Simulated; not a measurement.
# CsH (rocksalt (001) film, 3 layers): band gap by G0W0 on LDA, part 2 of 2

Wanted: the fundamental gap of CsH (rocksalt (001) film, 3 layers) with a many-body correction, and what it costs.

LDA, then G0W0 on it, plane waves, PAW. Known limits of the many-body steps: not at the basis limit; coarse mesh for a sheet; no spin-orbit coupling.

So far. Step 3 (The LDA band structure): The gap is direct, at (0.500, 0.000, 0.000).

### 4. One-shot GW

G0W0 replaces the xc potential by the self-energy, built once from these orbitals. Only a window of levels is corrected, while the sums run over the empty bands that the input names. This step takes PAW set soft_1 files.

This step: G0W0 on LDA, plane waves, PAW; PAW set soft_1.

input.yaml reads:

```yaml
crystal:
  lattice:
    - [4.5085128368, 0.0, 0.0]
    - [0.0, 4.5085128368, 0.0]
    - [0.0, 0.0, 35.3]
  atoms:
    - { symbol: Cs, position: [0.0, 0.0, 0.4145195011] }
    - { symbol: H, position: [0.5, 0.5, 0.4155817221] }
    - { symbol: Cs, position: [0.5, 0.5, 0.5] }
    - { symbol: H, position: [0.0, 0.0, 0.5] }
    - { symbol: Cs, position: [0.0, 0.0, 0.5854804989] }
    - { symbol: H, position: [0.5, 0.5, 0.5844182779] }
  periodic: [true, true, false]
kpoints:
  mp_grid: { grid: [4, 4, 1] }
hamiltonian:
  xc: lda
  pseudopotentials: { kind: paw, paw: { folder: soft_1 }, xc_functional: pbe }
scf:
  occupations: { method: fixed }
  convergence: { dr2_threshold: 1.0e-10 }
gw:
  n_empty_bands: 853
  ecut_chi: 65.0
  qp_bands: [v2, c2]
  qp_kpoints: band_edges
  screening: { model: contour_deformation }
```

On the command line:

```
$ dft run input.yaml --threads 2 --pin off --max-ram 92160MiB --backend cuda --events-out ev --progress --plain --runs-dir out --devices 1 --max-vram 13GiB
```

Numbers of over 12 decimals in the logs are rounded to 6 here.

What it wrote:

```text
GPUs: using 1 of 1 available (devices: 1).
[...]
GPU FFT provider: cuFFT
GPU libraries: cuBLAS 13.8.2, cuFFT 12.4.0, cuSOLVER 12.3.4
Crystal: 6 atoms, lattice volume = 717.532 Å³
Basis set: ecut = 420 eV, 14101 PW (Γ)
Bands: 21, of which v1, the nominal top of the filled ones, is band 15 counted from 1 (14 counted from 0)
Symmetry: 16 space group operations
[...]
k-points: 6 of 16
[...]
GPU buffer pool allocated for 245760 grid points (all kernels)
[...]
SCF iter   1: F=—  HF=-16565.352221 eV  |F-HF|=—  |Δ(HF+E_count)|=         —  Δρ=2.21e-2  dr2=7.00e0  ethr=3.10e-3  ⟨swp⟩=8.8  Hψ=813  notcnv=0  defer=22
[...]
SCF iter   9: F=-16562.640007 eV  HF=-16562.640007 eV  |F-HF|=9.09e-11  |Δ(HF+E_count)|=  7.09e-10  Δρ=1.12e-7  dr2=9.28e-11  ethr=1.00e-12  ⟨swp⟩=20.8  Hψ=1189  notcnv=0
SCF 1 converged in 9 iterations: F = -16562.640007 eV  dr2 = 9.28e-11
[...]
the band table was solved once the SCF had ended and its energy, with any forces and stress, was formed, with the checks that follow a solve (945 applications of the Hamiltonian). They found nothing against the state; the energy, forces and stress were not computed again (output.eigenvalues in the input reference)
[...]
WARN: eigensolver did not converge (k=5): 2 band(s) unlocked after 6 eigensolves, warm-restarted (20 sweeps on the last) at ethr=1.27e-11 eV (storage-precision floor; scheduled 1.00e-12 eV) (lowest unlocked band 870, counted from 0; max residual 3.54e-5 eV among the unlocked bands, 3.65e-5 eV over every band; other slots of this pass that fall short are told together in one closing line; warning suppressed until the next SCF loop or pass starts)
G₀W₀ screening: q 1/6
[... further progress lines ...]
SCF converged after 9 iterations
Free energy (F): -16562.640007 eV
[...]
Internal energy: -16562.640007 eV  (E = F + TS)
E sigma→0 (E₀):  -16562.640007 eV
Fermi energy:    -3.306106 eV
[...]
--- Band table (eV; the first three rows and the last of 6) ---
  k-point 0: bands = [... 11 lower, -11.3331, -5.0404, -4.5483, -4.4114, -0.7434 (-0.7447°), -0.7314 (-0.7328°), -0.4655 (-0.4654°), 0.2641, ... 2 higher]
  k-point 1: bands = [... 11 lower, -11.3427, -4.4793, -4.1262, -3.9212, -0.6807 (-0.6808°), -0.5913 (-0.5915°), -0.1019 (-0.1032°), 0.0092 (0.0075°), ... 2 higher]
  k-point 2: bands = [... 11 lower, -11.3660, -3.7864, -3.6722, -3.3061, -1.1731, -1.1700, -0.4973, 0.0463 (0.0463°), ... 2 higher]
  k-point 5: bands = [... 11 lower, -11.5378, -4.5212, -4.4181, -4.0524, -0.2495, -0.2495, 0.5864, 0.5864, ... 2 higher]
  ° read free of the cell's end (the report's vacuum.weakly_bound_levels)
--- G₀W₀: contour deformation, 6 samples at zero and on the imaginary axis and 1 off it, 16 q-points, 853 empty bands' worth ---
  eigenvalues of the whole cell's RPA ε∞ on this k-mesh (on a slab, of 1 + 4πα/V) = 1.1836, 1.5977, 1.5977; static W/v taken at q = 0 is 0.723858
  band pass: the eigensolver left bands unlocked in 1 slot; of largest residual, k=5: 1 band unlocked, the lowest band 871 (counted from 1), max residual 3.65e-5 eV over all its bands; `*` marks the rows of those k-points, and any row can be off: every row's sums read bands of every k-point
  bands read: the sum over 868 bands ends inside a degenerate multiplet in 1 slot, whose members it reads at an even weight; the widest, k=5: bands 868 to 869 (counted from 1) at 1/2 each
  gw.qp_kpoints: band_edges: 6 of 6 stored k-points solved, in 2 passes; an edge of the gap read off the rows below is read off those points alone
  `?` marks the rows in doubt; gw_qp.tsv's column doubts and the gw_qp event give each row's grounds
    ik  band        ε_KS         Σx   Σc(E_QP)       V_xc       Z   E_QP_lin       E_QP  E_QP is
     0    14     -4.5483   -12.9678     2.2107    -9.4518  0.7198    -5.9629    -5.8535  root ?
     0    15     -4.4114   -12.7477     2.0481    -9.4196  0.7229    -5.7996    -5.6914  root ?
     0    16     -0.7434    -1.2955    -1.3648    -3.2480  0.8766    -0.1482    -0.1558  root
     0    17     -0.7314    -1.2105    -1.3380    -3.1173  0.8797    -0.1555    -0.1627  root
     1    14     -4.1262   -13.2552     2.0455    -9.8902  0.7314    -5.5372    -5.4457  root
     1    15     -3.9212   -13.0241     1.8601    -9.8671  0.7371    -5.3038    -5.2181  root
     1    16     -0.6807    -2.5885    -2.3031    -5.8431  0.8403     0.2966     0.2708  root
     1    17     -0.5913    -2.5317    -2.0365    -5.4324  0.8437     0.2928     0.2729  root
     2    14     -3.6722   -13.6404     1.9488   -10.3639  0.7358    -5.0881    -4.9999  root
     2    15     -3.3061   -13.7440     1.8522   -10.5496  0.7441    -4.7246    -4.6483  root
     2    16     -1.1731    -3.5133    -2.8919    -7.5307  0.8218    -0.0109    -0.0477  root
     2    17     -1.1700    -3.5275    -2.8736    -7.5541  0.8231     0.0223    -0.0170  root
     3    14     -4.0536   -13.3941     2.0715    -9.9926  0.7305    -5.4769    -5.3835  root
     3    15     -3.7719   -13.3354     1.9312   -10.0762  0.7364    -5.1863    -5.0999  root
     3    16     -0.3722    -2.4439    -2.2702    -5.6752  0.8415     0.6160     0.5889  root
     3    17     -0.3060    -2.5700    -2.2494    -5.7684  0.8403     0.6689     0.6430  root
     4    14     -4.0672   -13.1723     2.0855    -9.7662  0.7241    -5.4899    -5.3877  root ?
     4    15     -3.7080   -13.3157     1.9517   -10.0308  0.7350    -5.1305    -5.0412  root
     4    16     -0.4615    -3.8670    -3.1056    -8.1681  0.8128     0.7838     0.7340  root
     4    17     -0.3949    -3.5771    -2.9213    -7.6600  0.8175     0.8132     0.7667  root
     5    14     -4.4181   -12.8373     2.2578    -9.2761  0.7103    -5.8435    -5.7214  root * ?
     5    15     -4.0524   -13.0754     2.0960    -9.6509  0.7242    -5.4836    -5.3809  root * ?
     5    16     -0.2495    -3.5994    -3.2214    -8.0529  0.8086     1.0390     0.9826  root *
     5    17     -0.2495    -3.5994    -3.2214    -8.0529  0.8086     1.0390     0.9826  root *
```

Run time: 29 s. Hardware: 1 × NVIDIA H100 80GB HBM3 (shared by 6 runs) with 2 threads of AMD EPYC 7R13 (Zen 3), shared host; peak memory 3.5 GiB.

Numbers from this step:

```yaml
bands_summed: 868
plane_waves_in_the_screening_matrix: 823
q_points_in_the_mesh: 16
g0w0_gap_on_the_mesh: 4.486 eV
k_of_the_valence_top: 0, -0.5, 0
k_of_the_conduction_bottom: 0, 0, 0
starting_gap_on_the_mesh: 2.133 eV
z_at_the_valence_top: 0.7441
z_at_the_conduction_bottom: 0.8797
least_direct_g0w0_gap_on_the_computed_points: 4.601 eV
```

The gap on the mesh goes from 2.13 eV to 4.49 eV, a correction of +2.35 eV, though a band edge has moved to another state.

Limits: finite bands, cutoff and mesh; coarse mesh for a sheet; no spin-orbit coupling. v1 is the top filled band, c1 the lowest empty one. The levels before and after the correction (eV, zero at the valence-band top of each column):

|  | conduction bottom | valence top |
| --- | --- | --- |
| Kohn-Sham | 2.13 | 0.00 |
| G0W0 | 4.49 | 0.00 |

|  | level | occupation | energy (eV) |
| --- | --- | --- | --- |
| Kohn-Sham | Γ v2 | 2 | -1.242 |
| Kohn-Sham | Γ v1 | 2 | -1.105 |
| Kohn-Sham | Γ c1 | 0 | 2.563 |
| Kohn-Sham | Γ c2 | 0 | 2.575 |
| Kohn-Sham | (0 -0.5 0) v2 | 2 | -0.366 |
| Kohn-Sham | (0 -0.5 0) v1 | 2 | 0.000 |
| Kohn-Sham | (0 -0.5 0) c1 | 0 | 2.133 |
| Kohn-Sham | (0 -0.5 0) c2 | 0 | 2.136 |
| G0W0 | Γ v2 | 2 | -1.205 |
| G0W0 | Γ v1 | 2 | -1.043 |
| G0W0 | Γ c1 | 0 | 4.493 |
| G0W0 | Γ c2 | 0 | 4.486 |
| G0W0 | (0 -0.5 0) v2 | 2 | -0.352 |
| G0W0 | (0 -0.5 0) v1 | 2 | 0.000 |
| G0W0 | (0 -0.5 0) c1 | 0 | 4.601 |
| G0W0 | (0 -0.5 0) c2 | 0 | 4.631 |

How the two edges are built up, in eV (the quasiparticle level is the starting level plus Σx plus Σc less Vxc):

```csv
run,edge,start,Σx,Σc,Vxc,Z,QP
G0W0,valence top,-3.31,-13.74,1.85,-10.55,0.74,-4.65
G0W0,conduction bottom,-0.73,-1.21,-1.34,-3.12,0.88,-0.16
```

 Where G0W0 reorders the edges (G0W0), the two states listed lie further apart at the start than the starting gap.

### 5. What spin-orbit coupling does to the gap

The many-body steps leave out spin-orbit coupling, so its effect is taken from a two-component run, with twice the bands.

This step: DFT, LDA with spin-orbit coupling, plane waves, PAW; PAW set soft_1.

input.yaml reads:

```yaml
crystal:
  lattice:
    - [4.5085128368, 0.0, 0.0]
    - [0.0, 4.5085128368, 0.0]
    - [0.0, 0.0, 35.3]
  atoms:
    - { symbol: Cs, position: [0.0, 0.0, 0.4145195011] }
    - { symbol: H, position: [0.5, 0.5, 0.4155817221] }
    - { symbol: Cs, position: [0.5, 0.5, 0.5] }
    - { symbol: H, position: [0.0, 0.0, 0.5] }
    - { symbol: Cs, position: [0.0, 0.0, 0.5854804989] }
    - { symbol: H, position: [0.5, 0.5, 0.5844182779] }
  periodic: [true, true, false]
kpoints:
  mp_grid: { grid: [4, 4, 1] }
  band_path:
    path: [[0.0, 0.0, 0.0], [0.5, 0.0, 0.0], [0.5, 0.5, 0.0], [0.0, 0.5, 0.0]]
    npoints: 1
hamiltonian:
  xc: lda
  pseudopotentials: { kind: paw_fr, paw: { folder: soft_1 }, xc_functional: pbe }
scf:
  occupations: { method: fixed }
  n_extra_bands: 12
magnetization:
  noncollinear: true
  spin_orbit: true
output:
  eigenvalues: true
  forces: true
  stress: true
```

What it wrote:

```text
[...]
GPUs: using 1 of 1 available (devices: 1).
[...]
non-collinear run that drives no moment, with spin-orbit: no starting moment large enough to seed its density (crystal.atoms[].spin), no starting occupations that ask for one, no magnetisation constraint and no magnetic field, so the semilocal B_xc is pinned to zero
[...]
GPU FFT provider: cuFFT
GPU libraries: cuBLAS 13.8.2, cuFFT 12.4.0, cuSOLVER 12.3.4
Crystal: 6 atoms, lattice volume = 717.532 Å³
Basis set: ecut = 420 eV, 14101 PW (Γ)
Bands: 42, of which v1, the nominal top of the filled ones, is band 30 counted from 1 (29 counted from 0)
Symmetry: 16 space group operations + 16 with time reversal
[...]
k-points: 6 of 16
Projection manifold: j_resolved (fully-relativistic pseudo-atomic orbitals)
[...]
GPU buffer pool allocated for 245760 grid points (all kernels)
[...]
SCF iter   1: F=—  HF=-16577.675811 eV  |F-HF|=—  |Δ(HF+E_count)|=         —  Δρ=2.21e-2  dr2=7.03e0  dr2_m=0.00e0 (ungated)  ethr=3.10e-3  |M|=0.00e0 ∫|m|=0.00e0 μB  |m|>n=0.0e0 m-floor=0.0e0 τ_xc=0.0e0  β_m=0.30  ⟨swp⟩=9.3  Hψ=685  notcnv=0  defer=48
[...]
spin=Noncollinear: Resta preconditioning applied to the charge; magnetization (m_x, m_y, m_z) channels mix plain (no charge-response kernel on spin).
[...]
site 2: m = (+0.0000, +0.0000, +0.0000) μB, |m| = 0.0000 μB  (R = 1.23 Å)
  site 3: m = (+0.0000, +0.0000, +0.0000) μB, |m| = 0.0000 μB  (R = 1.24 Å)
  site 4: m = (+0.0000, +0.0000, +0.0000) μB, |m| = 0.0000 μB  (R = 1.24 Å)
  site 5: m = (+0.0000, +0.0000, +0.0000) μB, |m| = 0.0000 μB  (R = 1.23 Å)
Free energy (F): -16574.950863 eV
[...]
Internal energy: -16574.950863 eV  (E = F + TS)
E sigma→0 (E₀):  -16574.950863 eV
Fermi energy:    -3.307451 eV
[...]
--- Forces (eV/Å), atoms counted from 1 ---
  atom   1  Cs     0.00000000     0.00000000     0.00245773
  atom   2  H      0.00000000     0.00000000    -0.00223881
  atom   3  Cs     0.00000000     0.00000000     0.00000000
  atom   4  H      0.00000000     0.00000000     0.00000000
  atom   5  Cs     0.00000000     0.00000000    -0.00245773
  atom   6  H      0.00000000     0.00000000     0.00223881
  max |Σ_I F_I| component: 5.22e-30 eV/Å
--- 2D stress c σ (N/m, compression-positive) ---
       -1.511197       0.000000       0.000000
        0.000000      -1.511197       0.000000
        0.000000       0.000000       0.000000
  P = ½ c Tr σ = -1.5112 N/m
--- Band table (eV; the first three rows and the last of 6) ---
  k-point 0: bands = [... 26 lower, -4.5501, -4.5501, -4.4120, -4.4120, -0.7459 (-0.7471°), -0.7459 (-0.7471°), -0.7343 (-0.7357°), -0.7343 (-0.7357°), ... 8 higher]
  k-point 1: bands = [... 26 lower, -4.1280, -4.1280, -3.9218, -3.9218, -0.6842 (-0.6843°), -0.6842 (-0.6843°), -0.5922 (-0.5924°), -0.5922 (-0.5924°), ... 8 higher]
  k-point 2: bands = [... 26 lower, -3.6738, -3.6738, -3.3075, -3.3075, -1.1760, -1.1760, -1.1684, -1.1684, ... 8 higher]
  k-point 5: bands = [... 26 lower, -4.4209, -4.4209, -4.0555, -4.0555, -0.2675, -0.2675, -0.2358, -0.2358, ... 8 higher]
  ° read free of the cell's end (the report's vacuum.weakly_bound_levels)
[key lines of the parts left out:]
SCF converged after 8 iterations
Magnetization: |M| = 0.0000 μB,  M = (+0.0000, +0.0000, +0.0000) μB
```

The job ended after 12 s (1 × NVIDIA H100 80GB HBM3 (shared by 6 runs) with 2 threads; peak memory 1.1 GiB).

Numbers from this step:

| Quantity | Value |
| --- | --- |
| gap | 2.131 eV |
| valence top at | X |
| conduction bottom at | X |
| least direct gap | 2.131 eV |
| cell height | 35.3 Å |
| thickness between outer atoms | 6.035 Å |
| ionisation potential (top face) | 3.307 eV |
| electron affinity (top face) | 1.176 eV |

The gap is that of LDA.

With spin-orbit coupling the LDA gap goes from 2.133 eV to 2.131 eV, a change of −0.002 eV, read at the same corners and edge points and on the mesh. Added to the G0W0 gap, 4.486 eV, it gives 4.484 eV.

### 6. What came out

| Property | Result |
| --- | --- |
| LDA gap | 2.13 eV, direct |
| G0W0 gap on the mesh | 4.49 eV, from k = (0.000, -0.500, 0.000) to k = Γ |
| with the spin-orbit change | 4.48 eV |
| GW settings | 4×4×1 mesh, 853 empty bands, screening to 65 eV, PAW set soft_1 files |
| known limits | not at the basis limit; coarse mesh for a sheet |

In words: G0W0 changes the gap by +2.35 eV, from 2.13 eV to 4.49 eV on the mesh. The two states that bound the G0W0 gap shift by −1.34 and +0.57 eV on the run's own scale; in a sheet such absolute shifts are far from their band limit. G0W0 reorders the edges: its gap runs from (0.000, -0.500, 0.000) to Γ, states that lie 2.57 eV apart in LDA. Like for like they move by +1.91 eV; the correction varies over the zone, so a rigid shift is only rough here. Z is 0.74 and 0.88 at the edges, as usual for well-defined quasiparticles. The GW step took 29 s, about 3.3 times the 8.8 s of the LDA step. Bands and cutoff are finite, so the gap is not at the basis limit. The miss can reach some tenths of an eV and take either sign; the mesh is an error of its own. In a film the band edges may be surface states, so its gap need not approach the bulk's. At these cutoffs the gaps of films stand short of the band limit, often by tenths of an eV, while the trend with thickness is less touched. The mesh in the plane is coarse for a sheet; gap and any exciton binding can still move on denser ones.

[Paths, hosts, dates, memory and timing lines, banners, echoed tables and standing remarks are left out of the program output.]

[Logs are printed without paths, hosts, clocks, repeated set-up lines and the standing remarks that a program may print on its own settings, such as how far it seeks lower states.]

[Runs of the session that timed out or met a known fault of the program may be left out.]

[Cells called generated may have been cut or substituted from an entry of the Crystallography Open Database or the Materials Project.]

[Hosts, paths, dates, database ids (printed as entryN), source tags and the programs' standing remarks are cut or masked in the printed files.]
